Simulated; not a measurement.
# Quasiparticle gap of MgI2/MgI2 (1T bilayer)

Aim: the quasiparticle gap of MgI2/MgI2 (1T bilayer), starting from PBE.

Main program and level: unnamed code; PBE, then G0W0 on it, plane waves, PAW.

### Step 1. Set-up

The cell holds 6 atoms: 2 Mg and 4 I. Its edges and angles: a = 4.210 Å, b = 4.210 Å, c = 47.000 Å, α = 90.0°, β = 90.0°, γ = 120.0°. It derives from I2Mg1. Regions: layer 1 (MgI2), 3 atoms (1 Mg and 2 I); layer 2 (MgI2), 3 atoms (1 Mg and 2 I). Vacuum lies along c.

Structure file:

```cif
data_structure
_symmetry_space_group_name_H-M 'P 1'
_symmetry_Int_Tables_number 1
_cell_length_a 4.2100
_cell_length_b 4.2100
_cell_length_c 47.0000
_cell_angle_alpha 90.000
_cell_angle_beta 90.000
_cell_angle_gamma 120.000
_cell_volume 721.43
loop_
_atom_site_label
_atom_site_type_symbol
_atom_site_fract_x
_atom_site_fract_y
_atom_site_fract_z
_atom_site_occupancy
Mg1 Mg 0.00000 0.00000 0.43043 1
I2 I 0.33333 0.66667 0.46596 1
I3 I 0.66667 0.33333 0.39489 1
Mg4 Mg 0.66667 0.33333 0.56957 1
I5 I 0.33333 0.66667 0.60511 1
I6 I 0.00000 0.00000 0.53404 1
```

The start is a generated structure, not a measured one. At the settings of the band run the largest force is still 0.10 eV/Å. Spin-orbit coupling is left out unless a step names it. The default PAW set here is soft_2. Its files were made with PBE. The Coulomb interaction is cut off across the vacuum.

### Step 2. Relaxing the structure

Gaps follow bond lengths, so the structure is brought to rest first.

This step: DFT, PBE-D3(BJ), plane waves, PAW.

The input, input.yaml:

```yaml
crystal:
  lattice:
    - [4.21, 0.0, 0.0]
    - [-2.105, 3.6459669499, 0.0]
    - [0.0, 0.0, 47.0]
  atoms:
    - { symbol: Mg, position: [0.0, 0.0, 0.4304255319] }
    - { symbol: I, position: [0.3333333333, 0.6666666667, 0.4659574468] }
    - { symbol: I, position: [0.6666666667, 0.3333333333, 0.3948936171] }
    - { symbol: Mg, position: [0.6666666667, 0.3333333333, 0.5695744681] }
    - { symbol: I, position: [0.3333333333, 0.6666666667, 0.6051063829] }
    - { symbol: I, position: [0.0, 0.0, 0.5340425532] }
  periodic: [true, true, false]
kpoints:
  mp_grid: { grid: [6, 6, 1] }
hamiltonian:
  xc: pbe
  dispersion: d3bj
scf:
  occupations: { method: fermi_dirac, width: 0.02 }
relax:
  f_tol: 0.01
  max_steps: 100
  cell: {}
output:
  write_density: true
  write_potential: true
  elf: true
  volumetric_format: npy
```

Run with:

```sh
$ dft run input.yaml --threads 4 --pin off --max-ram 17510MiB --backend cpu --events-out ev --progress --plain --runs-dir out
```

Numbers of over 12 decimals in the logs are rounded to 6 here.

Log:

```text
Engine: dft, aarch64-unknown-linux-gnu
Pseudopotentials: kind: paw
Pseudopotential: Mg, paw, valence charge 10, recommended cutoff 420 eV (normal), Mg.paw
Pseudopotential: I, paw, valence charge 17, recommended cutoff 420 eV (normal), I.paw
Functional definition: PBE
  parameter kappa = 0.804
  parameter beta = 0.066725
  exchange = pbe_x(kappa = kappa, mu = beta*pi^2/3)
  correlation = pbe_c(beta = beta)
Crystal: 6 atoms, lattice volume = 721.427 Å³
Basis set: ecut = 420 eV, 13939 PW (Γ), exchange–correlation on 60×60×640 points (8 copies of the dense FFT grid, shifted against one another)
Bands: 53, of which v1, the nominal top of the filled ones, is band 44 counted from 1 (43 counted from 0)
Symmetry: 6 space group operations
Space group: P3m1 (ITA 156), of the structure as read, at distance tolerance 9.0e-5 Å
k-points: 7 of 36 (time reversal used)
Non-local potential: Mg, projectors of the file, l = 0: 3, l = 1: 2, l = 2: 1
Non-local potential: I, projectors of the file, l = 0: 2, l = 1: 2, l = 2: 2, l = 3: 2
PAW form: soft (Blöchl's): semilocal exchange-correlation on the pseudo side does not see the compensation charge
PAW one-centre angular grid: Mg, 110 points (default); XC on 64 Gauss nodes
PAW one-centre angular grid: I, 590 points (default); XC on 64 Gauss nodes
Initial density: superposition of atomic densities (neutral atoms: chi_scale 0, normalization atom), corrected by the library's trained network
Initial wavefunctions: pseudopotential atomic-orbital guess
Functional: x = pbe(κ = 0.804, μ = 0.219515), c = pbe(β = 0.066725)
SCF iter   1: F=—  HF=-33907.162812 eV  |F-HF|=—  |Δ(HF+E_count)|=         —  Δρ=4.82e-4  dr2=7.00e-3  ethr=1.77e-3  ⟨swp⟩=23.6  Hψ=2577  notcnv=0
preconditioner: auto → Resta (q_TF=auto, 1.921 Å⁻¹)  ε∞=1.6  [insulator: Δε(μ)=3.533 eV  Ē_g=9.864 eV  σ=0.020 eV  W_gap=1.00  n_scr=106 (ndim 8)  ℏωp=7.8 eV  f_vac=0.710  D(μ)=0.00/eV (n_scr^D=0)  ε∞_Penn≈1.6  vacuum switching on, ρ_ref=7.1e-3 e/Å³]
SCF iter   2: F=—  HF=-33907.159196 eV  |F-HF|=—  |Δ(HF+E_count)|=   3.62e-3  Δρ=3.06e-4  dr2=2.04e-3  ethr=7.95e-6  ⟨swp⟩=4.7  Hψ=951  notcnv=0  defer=25
SCF iter   3: F=—  HF=-33907.159108 eV  |F-HF|=—  |Δ(HF+E_count)|=   8.86e-5  Δρ=1.52e-4  dr2=2.73e-4  ethr=2.32e-6  ⟨swp⟩=3.0  Hψ=516  notcnv=0  defer=25
SCF iter   4: F=—  HF=-33907.159323 eV  |F-HF|=—  |Δ(HF+E_count)|=   2.15e-4  Δρ=5.59e-5  dr2=3.64e-5  ethr=3.10e-7  ⟨swp⟩=3.0  Hψ=551  notcnv=0  defer=25
SCF iter   5: F=—  HF=-33907.159177 eV  |F-HF|=—  |Δ(HF+E_count)|=   1.45e-4  Δρ=1.68e-5  dr2=2.18e-6  ethr=4.13e-8  ⟨swp⟩=2.9  Hψ=509  notcnv=0  defer=25
SCF iter   6: F=—  HF=-33907.159181 eV  |F-HF|=—  |Δ(HF+E_count)|=   3.88e-6  Δρ=5.11e-6  dr2=6.25e-7  ethr=2.48e-9  ⟨swp⟩=3.0  Hψ=651  notcnv=0  defer=25
SCF iter   7: F=-33907.159182 eV  HF=-33907.159182 eV  |F-HF|=1.85e-7  |Δ(HF+E_count)|=   2.07e-7  Δρ=2.41e-6  dr2=9.47e-8  ethr=1.14e-10  ⟨swp⟩=12.0  Hψ=3020  notcnv=0
SCF 1 converged in 7 iterations: F = -33907.159182 eV  dr2 = 9.47e-8
  greatest PAW one-centre occupation: 1.000 electrons in one spin orbital (limit 2), on the Mg atom at site 0 (counted from 0), in its partial waves of l = 0
relax step   1: F+E_penalty+E_count = -33907.15918176 eV  Δ(F+E_penalty+E_count) = +0.000e0 eV  max|allowed force component| = 2.252e-1 eV/Å  Δτ_max = 0.0000 Å  P = -1.632 N/m  Ω = 721.427 Å³  fix = [c, alpha, beta]  reactions: c -0.000 N/m  (7 SCF iters, dr2 threshold 1.00e-7 eV, accepted)
[...]
relax step   2: F+E_penalty+E_count = -33907.18720543 eV  Δ(F+E_penalty+E_count) = -2.802e-2 eV  max|allowed force component| = 1.763e-1 eV/Å  Δτ_max = 0.1927 Å  P = -0.591 N/m  Ω = 711.602 Å³  energy of the carried Pulay correction = +2.362e-4 eV  fix = [c, alpha, beta]  reactions: c -0.000 N/m  (7 SCF iters, dr2 threshold 6.00e-7 eV, accepted)
[...]
relax step   3: F+E_penalty+E_count = -33907.19915951 eV  Δ(F+E_penalty+E_count) = -1.195e-2 eV  max|allowed force component| = 7.466e-2 eV/Å  Δτ_max = 0.0304 Å  P = -0.582 N/m  Ω = 706.940 Å³  energy of the carried Pulay correction = +3.494e-4 eV  fix = [c, alpha, beta]  reactions: c -0.000 N/m  (5 SCF iters, dr2 threshold 6.00e-7 eV, accepted)
[...]
relax step   4: F+E_penalty+E_count = -33907.20681008 eV  Δ(F+E_penalty+E_count) = -7.651e-3 eV  max|allowed force component| = 1.665e-2 eV/Å  Δτ_max = 0.0259 Å  P = -0.121 N/m  Ω = 695.589 Å³  energy of the carried Pulay correction = +6.282e-4 eV  fix = [c, alpha, beta]  reactions: c -0.000 N/m  (6 SCF iters, dr2 threshold 3.48e-7 eV, accepted)
[...]
relax step   5: F+E_penalty+E_count = -33907.20711948 eV  Δ(F+E_penalty+E_count) = -3.094e-4 eV  max|allowed force component| = 6.398e-3 eV/Å  Δτ_max = 0.0107 Å  P = +0.023 N/m  Ω = 693.854 Å³  energy of the carried Pulay correction = +6.712e-4 eV  fix = [c, alpha, beta]  reactions: c +0.000 N/m  (6 SCF iters, dr2 threshold 1.73e-8 eV, accepted)
[...]
relax step   6: F+E_penalty+E_count = -33907.20642182 eV  Δ(F+E_penalty+E_count) = +6.977e-4 eV  max|allowed force component| = 6.392e-3 eV/Å  Δτ_max = 0.0000 Å  P = +0.024 N/m  Ω = 693.854 Å³  fix = [c, alpha, beta]  reactions: c +0.000 N/m  stress off target by 2.43e-2 N/m on what of the cell is left free  SCF on the basis re-selected at this cell (its energy is not comparable with the rows above)  (6 SCF iters)
basis re-selected at this cell: Δ(F+E_penalty+E_count) = +6.977e-4 eV, ΔP = +0.001 N/m vs the last step (what re-selecting the basis moved, of the pressure what is left beyond the Pulay correction that the steps carried, after the strain that the cell walked since its last selection, with what the two solves' SCF thresholds leave and, on support functions, any second-order correction that the steps lacked; it is no m [...]
SCF converged after 6 iterations
Free energy (F): -33907.206422 eV
Harris-Foulkes:  -33907.206422 eV  (|F-HF|=4.37e-10)
Internal energy: -33907.206422 eV  (E = F + TS)
E sigma→0 (E₀):  -33907.206422 eV
Fermi energy:    -4.557179 eV
--- Per-component energies (eV) ---
  E_band       = -3232.826623
  E_kinetic    = 908.168513
  E_local      = -363535.827413  (includes V_loc(G=0)·N_el)
  E_nonlocal   = -171.205538
  E_hartree    = 180941.628903
  E_xc         = -570.587611
  E_vxc        = -589.711928  (∫ρ·V_xc dr)
  E_paw        = -19852.594348  (= ΣΔE_a)
  E_vpaw       = -1727.507869  (= ΣTr[D̂ρ^β])
  E_aug_tail   = -0.000062  (compensation charges beyond the density's cutoff)
  E_ewald      = 168374.851925
  E_disp       = -1.640791  (pairwise vdW)
  E_smearing   = -0.000000  (= −TS)
  E_closure    = -0.000000  (closes the sum)
  Σ components = -33907.206422   (vs F -33907.206422, Δ=0.00e0)
--- Forces (eV/Å), atoms counted from 1 ---
  atom   1  Mg    -0.00000000    -0.00000000     0.00008645
  atom   2  I      0.00000000     0.00000000     0.00333489
  atom   3  I      0.00000000    -0.00000000    -0.00630814
  atom   4  Mg    -0.00000000     0.00000000    -0.00034757
  atom   5  I     -0.00000000    -0.00000000     0.00639220
  atom   6  I      0.00000000     0.00000000    -0.00315810
  max |Σ_I F_I| component: 2.66e-7 eV/Å
--- 2D stress c σ (N/m, compression-positive) ---
        0.024344      -0.000000       0.000000
        0.000000       0.024344       0.000000
        0.000000       0.000000       0.000000
  P = ½ c Tr σ = 0.0243 N/m
--- Band table (eV; the first three rows and the last of 7) ---
  k-point 0: bands = [... 40 lower, -6.3807, -6.3807, -6.3267, -6.3267, -2.3711, -1.8831 (-1.8831°), -1.4305 (-1.4305°), -1.3670 (-1.3670°), ... 5 higher]
  k-point 1: bands = [... 40 lower, -6.8931, -6.6037, -6.4894, -6.4055, -1.6281 (-1.6281°), -1.5067 (-1.5067°), -0.8410 (-0.8410°), -0.7258 (-0.7258°), ... 5 higher]
  k-point 2: bands = [... 40 lower, -7.0812, -6.8007, -6.7604, -6.6450, -2.3236, -2.2040, -0.9828, -0.7622, ... 5 higher]
  k-point 6: bands = [... 40 lower, -7.3518, -7.1724, -7.1647, -6.9948, -1.9717, -1.9148, -0.2633, 0.0119, ... 5 higher]
  ° read free of the cell's end (the report's vacuum.weakly_bound_levels)
--- Relaxed structure (5 steps of the walk, 5 accepted, 1 SCFs on fresh bases) ---
  F+E_penalty+E_count = -33907.20642182 eV   max|allowed force component| = 6.392e-3 eV/Å   (the final SCF, on the basis selected at the relaxed cell)
  cell:  # Å, volume = 693.8539 Å³
    - [4.128761, 0.0, 0]
    - [-2.064381, 3.575612, 0]
    - [0, 0, 47.0]
  atoms:
    - { symbol: Mg, position: [-4.648018537903446e-18, 0, 0.427178] }
    - { symbol: I, position: [0.333333, 0.666667, 0.462856] }
    - { symbol: I, position: [0.666667, 0.333333, 0.391435] }
    - { symbol: Mg, position: [0.666667, 0.333333, 0.572818] }
    - { symbol: I, position: [0.333333, 0.666667, 0.608565] }
    - { symbol: I, position: [4.443557992132829e-18, 0, 0.537147] }
```

Wall time 42 s (4 threads of Arm Neoverse V1, shared host); peak memory 1.2 GiB.

Relaxation path:

```csv
step,energy less that of the first step (eV),largest force component (eV/Å),volume (Å³)
1,0.0000,0.2252,721.43
2,-0.0280,0.1763,711.60
3,-0.0400,0.0747,706.94
4,-0.0476,0.0166,695.59
5,-0.0479,0.0064,693.85
6*,-0.0472,0.0064,693.85
```

Relaxation steps marked * repeat the geometry before them on a plane-wave basis chosen anew for their cell, so energy and pressure can jump there.

The run keeps the 6 symmetry operations that it works with, so distortions that break them were not tested.

```csv
cell as run,before,after,change
a (Å),4.210,4.129,-1.9 %
b (Å),4.210,4.129,-1.9 %
```

The atoms that moved most (Å, along periodic axes as changes of fractional coordinates times the final cell, across vacuum about the mean position):

```csv
atom,dx,dy,dz,length
I5,0.000,0.000,0.163,0.163
I3,0.000,0.000,-0.163,0.163
Mg1,0.000,0.000,-0.153,0.153
Mg4,0.000,0.000,0.152,0.152
I6,0.000,0.000,0.146,0.146
I2,0.000,0.000,-0.146,0.146
```

The relaxed structure:

```xyz
6
Lattice="4.1288 0.0000 0.0000 -2.0644 3.5756 0.0000 0.0000 0.0000 47.0000" Properties=species:S:1:pos:R:3
Mg    0.0000    0.0000   20.0774
I     0.0000    2.3837   21.7542
I     2.0644    1.1919   18.3975
Mg    2.0644    1.1919   26.9225
I     0.0000    2.3837   28.6026
I     0.0000    0.0000   25.2459
```

### Step 3. Bands along the symmetry lines

The cheap functional maps the bands first; the places of the edges decide which points the dearer methods must see.

This step: DFT, PBE, plane waves, PAW.

The cell differs from the one that the last finished run ended in (c 47.000 → 43.600 Å).

The input, input.yaml:

```yaml
crystal:
  lattice:
    - [4.1287612914, 0.0, 0.0]
    - [-2.0643806457, 3.5756121646, 0.0]
    - [0.0, 0.0, 43.6]
  atoms:
    - { symbol: Mg, position: [0.0, 0.0, 0.4214988166] }
    - { symbol: I, position: [0.3333333333, 0.6666666667, 0.4599594424] }
    - { symbol: I, position: [0.6666666667, 0.3333333333, 0.382969113] }
    - { symbol: Mg, position: [0.6666666667, 0.3333333333, 0.5784963122] }
    - { symbol: I, position: [0.3333333333, 0.6666666667, 0.617030887] }
    - { symbol: I, position: [0.0, 0.0, 0.5400439297] }
  periodic: [true, true, false]
kpoints:
  mp_grid: { grid: [6, 6, 1] }
  band_path:
    path:
      - [0, 0, 0]
      - [0.5, 0, 0]
      - [0.3333333333333, 0.3333333333333, 0]
      - [0, 0, 0]
    npoints: 10
hamiltonian:
  xc: pbe
scf:
  occupations: { method: fermi_dirac, width: 0.02 }
  n_extra_bands: 6
output:
  eigenvalues: true
  forces: true
  stress: true
  write_density: true
  write_potential: true
  elf: true
  volumetric_format: npy
```

Log:

```text
[...]
Crystal: 6 atoms, lattice volume = 643.660 Å³
Basis set: ecut = 420 eV, 12409 PW (Γ), exchange–correlation on 60×60×600 points (8 copies of the dense FFT grid, shifted against one another)
Bands: 50, of which v1, the nominal top of the filled ones, is band 44 counted from 1 (43 counted from 0)
Symmetry: 6 space group operations
[...]
k-points: 7 of 36 (time reversal used)
[...]
SCF iter   1: F=—  HF=-33905.568714 eV  |F-HF|=—  |Δ(HF+E_count)|=         —  Δρ=5.10e-4  dr2=5.07e-3  ethr=1.77e-3  ⟨swp⟩=23.7  Hψ=2429  notcnv=0
[...]
SCF iter   7: F=-33905.565626 eV  HF=-33905.565626 eV  |F-HF|=1.52e-7  |Δ(HF+E_count)|=   1.92e-7  Δρ=1.85e-6  dr2=6.15e-8  ethr=1.14e-10  ⟨swp⟩=27.0  Hψ=3378  notcnv=0
SCF 1 converged in 7 iterations: F = -33905.565626 eV  dr2 = 6.15e-8
[...]
NSCF: frozen V_eff on 31 k-points
WARN: The input density's exchange-correlation potential varies sharply where the density is thin. Do not read a vacuum level from v_tot or v_xc, or from such a field of the output density. On a cell that repeats whose density bears no net charge and no dipole along the vacuum's axis use v_es (v_loc + v_h of the components); under efield.dipole_correction with no amplitude use v_es + v_field, which holds any external [...]
SCF converged after 7 iterations
Free energy (F): -33905.565626 eV
[...]
Internal energy: -33905.565626 eV  (E = F + TS)
E sigma→0 (E₀):  -33905.565626 eV
Fermi energy:    -4.556999 eV
[...]
--- Forces (eV/Å), atoms counted from 1 ---
  atom   1  Mg     0.00000000     0.00000000    -0.02658483
  atom   2  I      0.00000000     0.00000000    -0.00648231
  atom   3  I      0.00000000     0.00000000    -0.10239486
  atom   4  Mg    -0.00000000     0.00000000     0.02614076
  atom   5  I      0.00000000     0.00000000     0.10266124
  atom   6  I      0.00000000     0.00000000     0.00669009
  max |Σ_I F_I| component: 3.01e-5 eV/Å
--- 2D stress c σ (N/m, compression-positive) ---
        1.945638       0.000000       0.000000
        0.000000       1.945638       0.000000
        0.000000       0.000000       0.000000
  P = ½ c Tr σ = 1.9456 N/m
--- Band table (eV; the first three rows and the last of 7) ---
  k-point 0: bands = [... 40 lower, -6.3805, -6.3805, -6.3266, -6.3266, -2.3709, -1.8828 (-1.8828°), -1.4303 (-1.4303°), -1.3668 (-1.3668°), ... 2 higher]
  k-point 1: bands = [... 40 lower, -6.8930, -6.6036, -6.4892, -6.4054, -1.6279 (-1.6279°), -1.5064 (-1.5064°), -0.8404 (-0.8405°), -0.7249 (-0.7250°), ... 2 higher]
  k-point 2: bands = [... 40 lower, -7.0811, -6.8005, -6.7602, -6.6448, -2.3234, -2.2038, -0.9826, -0.7620, ... 2 higher]
  k-point 6: bands = [... 40 lower, -7.3516, -7.1721, -7.1646, -6.9946, -1.9716, -1.9145, -0.2631, 0.0122, ... 2 higher]
  ° read free of the cell's end (the report's vacuum.weakly_bound_levels)
```

The job ended after 22 s (4 threads; peak memory 1.4 GiB; 87 s of CPU time).

Reading the cycles: dr2 is the Hartree energy of the density residual (eV), the measure of convergence; HF is the Harris–Foulkes estimate of the energy, which meets the free energy F at convergence.

Numbers from this step:

```
filled bands                    : 44
gap                             : 3.545 eV
valence top at                  : Γ
conduction bottom at            : M
least direct gap                : 3.956 eV
cell height                     : 43.6 Å
thickness between outer atoms   : 10.21 Å
ionisation potential (top face) : 6.329 eV
electron affinity (top face)    : 2.784 eV
```

The gap is indirect, with the least direct gap 0.41 eV higher.

The electronic bands at the labelled points (eV, zero at the top of the highest nominally filled band):

```csv
point,band 41,band 42,band 43,band 44,band 45,band 46,band 47,band 48
Γ,-0.05,-0.05,0.00,0.00,3.96,4.44,4.90,4.96
halfway,-0.75,-0.35,-0.30,-0.19,4.46,4.57,5.45,5.66
M,-0.87,-0.66,-0.57,-0.44,3.54,3.69,5.27,5.36
halfway,-1.00,-0.87,-0.72,-0.60,4.10,4.24,5.96,6.05
K,-1.03,-0.85,-0.84,-0.67,4.35,4.41,6.06,6.34
halfway,-0.81,-0.74,-0.52,-0.29,4.74,4.87,5.95,5.96
Γ,-0.05,-0.05,0.00,0.00,3.96,4.44,4.90,4.96
```

Electrostatic potential energy in the ca plane at fractional y = 0.000, with atoms of Mg and I within 0.2 Å of it. With pseudopotentials it is smooth inside the atoms' cores, unlike the true potential.

Ten even steps from '0' (-25 eV) to '9' (0 eV), each cell a mean:
```
99999999999999999999874000057899999731894168
99999999999999999999986311368999999851110378
99999999999999999999887656678899999986335788
99999999999999999988788888888788999998888888
99999999999999999987678888887678999999998877
99999999999999999986678899887678999999998877
99999999999999999987778888887778999999888887
99999999999999999998888777788889999987667888
99999999999999999999887533578899999973112588
99999999999999999999875100158999999840561268
99999999999999999999874000047899999722995158
```
Columns run along c (16.0 Å, from fractional 0.22 to 0.59 of the cell; values clipped at the 3rd and 97th percentile), rows up along a (4.1 Å). Atoms in or near the plane, at fractional coordinates: Mg at (0.42, 0.00), I at (0.54, 0.00).

Valence density in the ca plane at fractional y = 0.000, with atoms of Mg and I within 0.2 Å of it. It is the smooth field of the valence electrons, not physical close to the nuclei.

Ten steps, logarithmic in the rise over the least value, from '0' (0 e/Å³) to '9' (21 e/Å³), each cell a mean:
```
00000000000000000000001588500000000135887321
00000000000000000000000143100000000123554210
00000000000000000000111000011100000012232110
00000000000000000011111000011111000001111100
00000000000000000011211000111211000000000000
00000000000000000011211000112211000000000000
00000000000000000011111000011111000000011000
00000000000000000001111000011110000011222110
00000000000000000000000111100000000012343210
00000000000000000000000376300000000124775321
00000000000000000000001699610000000136997421
```
Columns run along c (16.0 Å, from fractional 0.22 to 0.59 of the cell), rows up along a (4.1 Å). Atoms in or near the plane, at fractional coordinates: Mg at (0.42, 0.00), I at (0.54, 0.00).

[end of part 1 of 2]

[Paths, hosts, dates, memory and timing lines, banners, echoed tables and standing remarks are left out of the program output.]

[Logs are printed without paths, hosts, clocks, repeated set-up lines and the standing remarks that a program may print on its own settings, such as how far it seeks lower states.]

[Runs of the session that timed out or met a known fault of the program may be left out.]

[Cells called generated may have been cut or substituted from an entry of the Crystallography Open Database or the Materials Project.]

[Hosts, paths, dates, database ids (printed as entryN), source tags and the programs' standing remarks are cut or masked in the printed files.]
